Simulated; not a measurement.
# λ, α²F and ρ(T) of Al-Rh-Rh-Al stack of (100) layers, part 2 of 4

Aim: how strongly do electrons couple to phonons in Al-Rh-Rh-Al stack of (100) layers, and what resistivity does that give?

DFT PBEsol, scalar-relativistic, plane waves, PAW; PAW set soft_1.

So far: Set-up; Rough relaxation; Relaxing cell and atoms.

## (4) Tight relaxation

Phonons are second derivatives about the minimum, so the remaining forces must be small: the thresholds are tightened.

Input file input.yaml:

```yaml
crystal:
  lattice:
    - [3.0466483363, 0.0, 0.0]
    - [0.0, 3.0466483363, 0.0]
    - [0.0, 0.0, 35.199999824]
  atoms:
    - { symbol: Al, position: [0.0, 0.0, 0.1797800987] }
    - { symbol: Rh, position: [0.5, 0.5, 0.20979374] }
    - { symbol: Rh, position: [0.0, 0.0, 0.2646380806] }
    - { symbol: Al, position: [0.5, 0.5, 0.2946517218] }
  periodic: [true, true, false]
kpoints:
  mp_grid: { grid: [10, 10, 1] }
hamiltonian:
  xc: pbesol
  pseudopotentials: { kind: paw, paw: { folder: soft_1 }, xc_functional: pbe }
scf:
  occupations: { method: methfessel_paxton, width: 0.2 }
output:
  forces: true
  stress: true
  eigenvalues: true
relax:
  adjacent_minimum: "off"
  f_tol: 0.001
  max_steps: 60
  cell: { stress_2d_tol: 0.002 }
```

Command:

```console
$ dft run input.yaml --threads 4 --pin off --max-ram 12288MiB --backend cpu --events-out ev --progress --plain --runs-dir out
```

Numbers of over 12 decimals in the logs are rounded to 6 here.

What it wrote:

```text
[the first part of the log is left out]
  E_aug_tail   = 0.000212  (compensation charges beyond the density's cutoff)
  E_ewald      = 53078.934271
  E_core_change = 0.590679  (= ΣΔE_core)
  E_smearing   = -0.006660  (= −TS)
  E_closure    = -0.000000  (closes the sum)
  Σ components = -13727.621804   (vs F -13727.621804, Δ=0.00e0)
--- Forces (eV/Å), atoms counted from 1 ---
  atom   1  Al     0.00000000     0.00000000     0.00039713
  atom   2  Rh     0.00000000     0.00000000    -0.00043392
[...]
0.000000      -0.001118       0.000000
        0.000000       0.000000       0.000000
  P = ½ c Tr σ = -0.0011 N/m
--- Band table (eV; the first three rows and the last of 21) ---
[...]
--- Relaxed structure (3 steps of the walk, 2 accepted, 1 SCFs on fresh bases) ---
[...]
cell:  # Å, volume = 326.7247 Å³
    - [3.046629, 0, 0.0]
    - [0, 3.046629, 0.0]
    - [0.0, 0.0, 35.199999824]
  atoms:
    - { symbol: Al, position: [0, 0, 0.179789] }
    - { symbol: Rh, position: [0.5, 0.5, 0.209801] }
    - { symbol: Rh, position: [0, 0.0, 0.264631] }
    - { symbol: Al, position: [0.5, 0.5, 0.294643] }
```

Elapsed: 26 s, on 4 threads of Arm Neoverse N1, shared host; peak memory 0.68 GiB; 1.7 min of CPU time.

Little changed from the start: no atom moved by 0.005 Å and no cell edge by 0.1 %.

## (5) Lattice stability: q 2×2×1, k 6×6×1

Before any scattering is computed, the phonons show whether the structure is a minimum.

input.yaml, the sections that differ from step 4:

```yaml
crystal:
  lattice:
    - [3.0466293398, 0.0, 0.0]
    - [0.0, 3.0466293398, 0.0]
    - [0.0, 0.0, 35.199999824]
  atoms:
    - { symbol: Al, position: [0.0, 0.0, 0.1797889815] }
    - { symbol: Rh, position: [0.5, 0.5, 0.2098008549] }
    - { symbol: Rh, position: [0.0, 0.0, 0.2646309657] }
    - { symbol: Al, position: [0.5, 0.5, 0.2946428391] }
  periodic: [true, true, false]
kpoints:
  mp_grid: { grid: [6, 6, 1] }
output:
  eigenvalues: true
phonons:
  method: dfpt
  qmesh: [2, 2, 1]
  temperatures: { t_max: 1000, t_step: 50 }
  qpath:
    path: [[0.0, 0.0, 0.0], [0.0, 0.5, 0.0], [0.5, 0.5, 0.0], [0.0, 0.0, 0.0]]
    npoints: 10
# hamiltonian, scf: as in step 4
# relax: removed
```

What it wrote:

```text
Warning: crystal.symmetry: narrowed to the stabiliser of the run's FFT grids — unitary ops 16 → 8. A phonons.method: dfpt run fills in the rows of the dynamical matrix that it does not solve by its symmetry operations, which is exact only for operations that map its FFT grids onto themselves: filled in by any other, the frequencies could depend on the order in which like atoms are typed, or, by more than the grids' own error, on where the crystal sits among the grids' points. Excluded: 8 operations. The run can therefore solve more perturbations, solve them on more k-points, or both, and cost more. [rest of the remark cut]
[...]
Crystal: 4 atoms, lattice volume = 326.725 Å³
Basis set: ecut = 420 eV, 6317 PW (Γ), exchange–correlation on 48×48×480 points (8 copies of the dense FFT grid, shifted against one another)
Bands: 24, of which v1, the nominal top of the filled ones, is band 20 counted from 1 (19 counted from 0)
Symmetry: 16 space group operations
k-points: 10 of 36 (irreducible under 8 space group operations)
[...]
SCF iter   1: F=—  HF=-13729.681402 eV  |F-HF|=—  |Δ(HF+E_count)|=         —  Δρ=3.03e-2  dr2=6.45e0  ethr=3.10e-3  ⟨swp⟩=12.6  Hψ=1945  notcnv=0
[...]
SCF iter  13: F=-13727.540386 eV  HF=-13727.540386 eV  |F-HF|=5.09e-11  |Δ(HF+E_count)|=  2.73e-10  S|Δr|=    0.00e0  Δρ=1.85e-8  dr2=4.57e-13  ethr=1.00e-12  ⟨swp⟩=14.8  Hψ=1986  notcnv=0
SCF 1 converged in 13 iterations: F = -13727.540386 eV  dr2 = 4.57e-13
[...]
phonons: the bands overlap, so this run is a metal and interpolates without the dipole-dipole term. If the crystal is really an insulator or semiconductor, its LO-TO splitting is missing
NSCF: frozen V_eff on 10 k-points
WARN: eigensolver did not converge (k=0): 1 band(s) unlocked after 2 eigensolves, warm-restarted (20 sweeps on the last) at ethr=1.54e-12 eV (storage-precision floor; scheduled 1.00e-12 eV) (lowest unlocked band 23, counted from 0; max residual 3.34e-4 eV among the unlocked bands, 3.34e-4 eV over every band; other slots of this pass that fall short are told together in one closing line; warning suppressed until the next SCF loop or pass starts)
WARN: eigensolver did not converge in 4 slots of this pass, the one above among them; of largest residual over every band (k=4): 1 band(s) unlocked (lowest unlocked band 23, counted from 0; max residual 6.02e-3 eV among the unlocked bands, 6.02e-3 eV over every band); of lowest unlocked band (k=0): band 23
[...]
DFPT response loops at q = (0, 0, 0) (fractional): preconditioner auto → none (partly filled bands, converged f_vac=0.762); β = 0.50; Broyden in place of MSR1
[...]
SCF converged after 13 iterations
Stability not checked: this state was not tested for a lower state beside it, because cold or Methfessel-Paxton smearing, or corrected tetrahedra, fill the levels in a way that the test cannot read (fill_not_monotonic; see scf.lower_state_search)
Free energy (F): -13727.540386 eV
[...]
Internal energy: -13727.524133 eV  (E = F + TS)
E sigma→0 (E₀):  -13727.536323 eV
Entropy (-TS):   -0.016254 eV (-4.063 meV/atom)
Fermi energy:    -3.305869 eV
[...]
--- Band table (eV; the first three rows and the last of 10) ---
  k-point 0: bands = [... 16 lower, -5.1703, -4.6408, -4.6408, -4.4554, -4.3066, -2.2952, -1.1742, 0.0364]
  k-point 1: bands = [... 16 lower, -5.6896, -5.2607, -4.8093, -4.3858, -3.8014, -2.0259, -0.6656, 0.4087]
  k-point 2: bands = [... 16 lower, -5.7933, -5.4554, -4.9252, -4.3463, -3.3599, -2.2285, -1.5755, -1.0793]
  k-point 9: bands = [... 16 lower, -4.0365, -4.0365, -3.6299, -3.6299, -1.2510, -1.2510, 0.0247, 0.0247]
--- Phonons (Γ-DFPT): 8 representative perturbations + reference (Σ response iterations 43) ---
  ASR residual: 2.506e-5 → 0.000e0 eV/Å²; symmetrization residual: 1.957e-5 eV/Å²
  The last average, over the group as it would stand without the narrowing to the FFT grids, took up to 5.098e-6 eV/Å² of the zone centre's force constants
  ASR residual per site (eV/Å²): 1.68e-5 2.42e-5 2.51e-5 1.92e-5
  Γ frequencies (cm⁻¹): 0.00 0.00 0.00 74.12 74.12 131.89 260.44 274.52 319.46 319.46 326.49 326.49
--- Phonons (arbitrary-q DFPT): 3 irreducible q on the 2×2×1 mesh ---
  q = [0.0000, 0.0000, 0.0000] (star 1, of the zone-centre solve; hermiticity 4.44e-6, symmetrization 3.12e-13, taken by the last average 5.79e-7): -0.00 0.00 0.00 74.12 74.12 131.89 260.44 274.52 319.46 319.46 326.49 326.49
  q = [0.0000, -0.5000, 0.0000] (star 2, 12 solved perturbations on 16 of 36 k-point pairs; hermiticity 1.18e-6, symmetrization 6.80e-10, taken by the last average 3.91e-7): 46.49 46.49 128.80 128.80 154.26 154.26 285.13 285.13 297.61 297.61 373.08 373.08
  q = [-0.5000, -0.5000, 0.0000] (star 1, 8 solved perturbations in 104 linear systems a pass and spin channel, the states on 16 of 36 k-point pairs; hermiticity 7.57e-7, symmetrization 6.14e-10, taken by the last average 1.08e-7): -9.72 -9.72 39.77 39.77 124.75 124.75 246.49 246.49 358.95 358.95 360.33 360.33
  sum rule: each row above includes the acoustic sum rule's correction from the zone centre's row sums; it moved no ω² by more than (0.44 cm⁻¹)²
  mesh force constants: q→R imaginary residual 2.14e-17; ASR residual 2.506e-5 → 0.000e0 eV/Å²; symmetrization residual 3.553e-15 eV/Å²
  interpolated dispersion: 31 rows × 12 modes
  density of states and harmonic sums: on the 20×20×1 q-mesh, interpolated from the force constants of a 2×2×1 supercell (no non-analytic term)
  largest difference from the sums on the solved wave vectors: F 2.73e-1 eV, S 3.80e-4 and C_V 1.07e-4 eV/K
  zero-point energy: 0.151170 eV/cell   skipped modes (ω ≤ 0): 5, of them read as no rigid motion or as one in doubt: 2 (5.000e-3 modes/cell left out, lowest -9.72 cm⁻¹)   left out of the sums: 1.04e-3 of the cell's modes: C_V's classical limit lies that fraction below 3 k_B per atom; for a crystal, a wire or a layer, F and S can be off by more, and a phonons.interpolated_qmesh denser along its periods is the remedy for the sampling
```

It took 3.8 min on 4 threads; peak memory 1.1 GiB; 15 min of CPU time.

This step gave:

| Property | Result |
| --- | --- |
| share of imaginary modes in the plain interpolation between solved wavevectors | 0 |
| highest frequency, solved or plainly interpolated | 373.1 cm⁻¹ |

Solved on the 2×2×1 mesh alone; all other wavevectors are interpolated. The phonon branches at the labelled points (cm⁻¹):

```csv
point,branch 1,branch 2,branch 3,branch 4,branch 9,branch 10,branch 11,branch 12
Γ,0,0,0,74,320,320,326,326
halfway,60,65,78,106,311,313,347,350
X,46,46,129,129,298,298,373,373
halfway,41,41,86,86,339,339,365,365
M,-10,-10,40,40,359,359,360,360
halfway,62,66,70,74,328,328,352,352
Γ,0,0,0,74,320,320,326,326
```

Lowest modes at the softest wavevector of the mesh. The modes at q = (0.500, 0.500, 0.000) (shares of kinetic energy by element, %) (negative means imaginary):

| mode | frequency (cm⁻¹) | Al % | Rh % |
| --- | --- | --- | --- |
| 1 | -9.7 | 21 | 79 |
| 2 | -9.7 | 21 | 79 |
| 3 | 39.8 | 23 | 77 |
| 4 | 39.8 | 23 | 77 |
| 5 | 124.7 | 0 | 100 |
| 6 | 124.7 | 0 | 100 |

Displacements in mode 1 (-9.7 cm⁻¹), the largest set to 1, in the home cell:
```
Al1 -0.24 -1.00  0.00
Rh2 -0.99 -0.24  0.00
Rh3 -0.24 -0.99  0.00
Al4 -1.00 -0.24  0.00
```

Displacements in mode 5 (124.7 cm⁻¹), the largest set to 1, in the home cell (x, y, z of the real part, then of the imaginary part):
```
Al1  0.00  0.00 -0.02  0.00  0.00  0.01
Rh2  0.00  0.00 -1.00  0.00  0.00 -0.02
Rh3  0.00  0.00 -0.16  0.00  0.00  0.14
Al4  0.00  0.00 -0.10  0.00  0.00  0.00
```

Among the solved wavevectors the lowest mode, translations apart, is -9.7 cm⁻¹, imaginary.

## (6) Phonons: q 2×2×1, k 8×8×1

An imaginary mode on so few k-points may come from the sampling, so the phonons are repeated with another k mesh.

input.yaml, as its differences from that of step 5:

```diff
@@ -12,3 +12,3 @@
 kpoints:
-  mp_grid: { grid: [6, 6, 1] }
+  mp_grid: { grid: [8, 8, 1] }
 hamiltonian:
```

What it wrote:

```text
[...]
Crystal: 4 atoms, lattice volume = 326.725 Å³
Basis set: ecut = 420 eV, 6317 PW (Γ), exchange–correlation on 48×48×480 points (8 copies of the dense FFT grid, shifted against one another)
Bands: 24, of which v1, the nominal top of the filled ones, is band 20 counted from 1 (19 counted from 0)
Symmetry: 16 space group operations
k-points: 15 of 64 (irreducible under 8 space group operations)
[...]
SCF iter   1: F=—  HF=-13729.744244 eV  |F-HF|=—  |Δ(HF+E_count)|=         —  Δρ=3.06e-2  dr2=6.26e0  ethr=3.10e-3  ⟨swp⟩=13.5  Hψ=2915  notcnv=0
[...]
SCF iter   2: F=—  HF=-13728.556247 eV  |F-HF|=—  |Δ(HF+E_count)|=    1.19e0  S|Δr|=    0.00e0  Δρ=2.67e-2  dr2=3.65e0  ethr=3.10e-3  ⟨swp⟩=9.9  Hψ=3759  notcnv=0
automatic band count: the SCF goes on with 28 bands, as 24 were too few: they end inside the smearing window of the response
SCF iter   3: F=—  HF=-13727.642445 eV  |F-HF|=—  |Δ(HF+E_count)|=   9.14e-1  S|Δr|=    0.00e0  Δρ=2.92e-3  dr2=1.60e-1  ethr=3.10e-3  ⟨swp⟩=5.0  Hψ=1218  notcnv=0  defer=30
[...]
SCF iter  12: F=-13727.610155 eV  HF=-13727.610155 eV  |F-HF|=1.04e-10  |Δ(HF+E_count)|=  2.64e-10  S|Δr|=    0.00e0  Δρ=3.24e-8  dr2=2.74e-12  ethr=1.00e-12  ⟨swp⟩=26.7  Hψ=3988  notcnv=0
SCF 1 converged in 12 iterations: F = -13727.610155 eV  dr2 = 2.74e-12
[...]
SCF converged after 12 iterations
[...]
Free energy (F): -13727.610155 eV
[...]
Internal energy: -13727.605889 eV  (E = F + TS)
E sigma→0 (E₀):  -13727.609089 eV
Entropy (-TS):   -0.004266 eV (-1.066 meV/atom)
Fermi energy:    -3.255684 eV
[...]
--- Band table (eV; the first three rows and the last of 15) ---
  k-point 0: bands = [... 16 lower, -5.1156, -4.5820, -4.5820, -4.3998, -4.2546, -2.2645, -1.1525 (-1.1526°), 0.0411 (-0.0269°), ... 4 higher]
  k-point 1: bands = [... 16 lower, -5.4606, -5.0427, -4.6288, -4.3915, -3.8805, -2.1000, -0.8303 (-0.8303°), 0.2702 (0.2136°), ... 4 higher]
  k-point 2: bands = [... 16 lower, -5.8476, -5.4450, -4.9082, -4.2626, -3.5192, -1.8362, -0.6301 (-0.6301°), -0.4601 (-0.4601°), ... 4 higher]
  k-point 14: bands = [... 16 lower, -3.9885, -3.9885, -3.5750, -3.5750, -1.2172, -1.2172, 0.0735, 0.0735, ... 4 higher]
  ° read free of the cell's end (the report's vacuum.weakly_bound_levels)
[...]
ASR residual: 3.724e-5 → 0.000e0 eV/Å²; symmetrization residual: 1.900e-5 eV/Å²
[...]
ASR residual per site (eV/Å²): 2.14e-5 3.41e-5 3.72e-5 2.17e-5
[...]
--- Phonons (arbitrary-q DFPT): 3 irreducible q on the 2×2×1 mesh ---
[...]
interpolated dispersion: 31 rows × 12 modes
[...]
zero-point energy: 0.155981 eV/cell   skipped modes (ω ≤ 0): 3   left out of the sums: 6.25e-4 of the cell's modes: C_V's classical limit lies that fraction below 3 k_B per atom; for a crystal, a wire or a layer, F and S can be off by more, and a phonons.interpolated_qmesh denser along its periods is the remedy for the sampling
```

Elapsed: 5.9 min, on 4 threads; peak memory 1.2 GiB.

This step gave:

| Property | Result |
| --- | --- |
| zero point energy | 0.1560 eV/cell |
| highest frequency, solved or plainly interpolated | 373.4 cm⁻¹ |

Solved on the 2×2×1 mesh alone; all other wavevectors are interpolated. Phonon branches along the path, in cm⁻¹:

```
  point  branch 1  branch 2  branch 3  branch 4  branch 9  branch 10  branch 11  branch 12
      Γ         0         0         0        79       321        321        327        327
halfway        60        71        84       108       312        314        349        350
      X        52        52       133       133       298        298        373        373
halfway        64        64       100       100       339        339        365        365
      M        60        60        80        80       359        359        360        360
halfway        73        75        81        86       328        330        351        354
      Γ         0         0         0        79       321        321        327        327
```

Lowest modes at the softest wavevector of the mesh. The modes at q = (0.500, 0.000, 0.000) (shares of kinetic energy by element, %):

```
mode  frequency (cm⁻¹)  Al %  Rh %
   1              52.2    34    66
   2              52.2    34    66
   3             132.7    13    87
   4             132.7    13    87
   5             158.6     0   100
   6             158.6     0   100
```

Displacements in mode 1 (52.2 cm⁻¹), the largest set to 1, in the home cell:
```
Al1 -0.03  0.00  1.00
Rh2  0.66  0.00 -0.06
Rh3  0.14  0.00 -0.27
Al4 -0.15  0.00  0.21
```

Displacements in mode 5 (158.6 cm⁻¹), the largest set to 1, in the home cell:
```
Al1  0.00  0.00  0.00
Rh2  0.00  1.00  0.00
Rh3  0.00  0.00  0.00
Al4  0.00 -0.04  0.00
```

Among the solved wavevectors the lowest mode, translations apart, is 52.2 cm⁻¹, so these are real on this k mesh.

[end of part 2 of 4]

[Logs are printed without paths, hosts, clocks, repeated set-up lines and the standing remarks that a program may print on its own settings, such as how far it seeks lower states.]

[Hosts, paths, dates, database ids (printed as entryN), source tags and the programs' standing remarks are cut or masked in the printed files.]
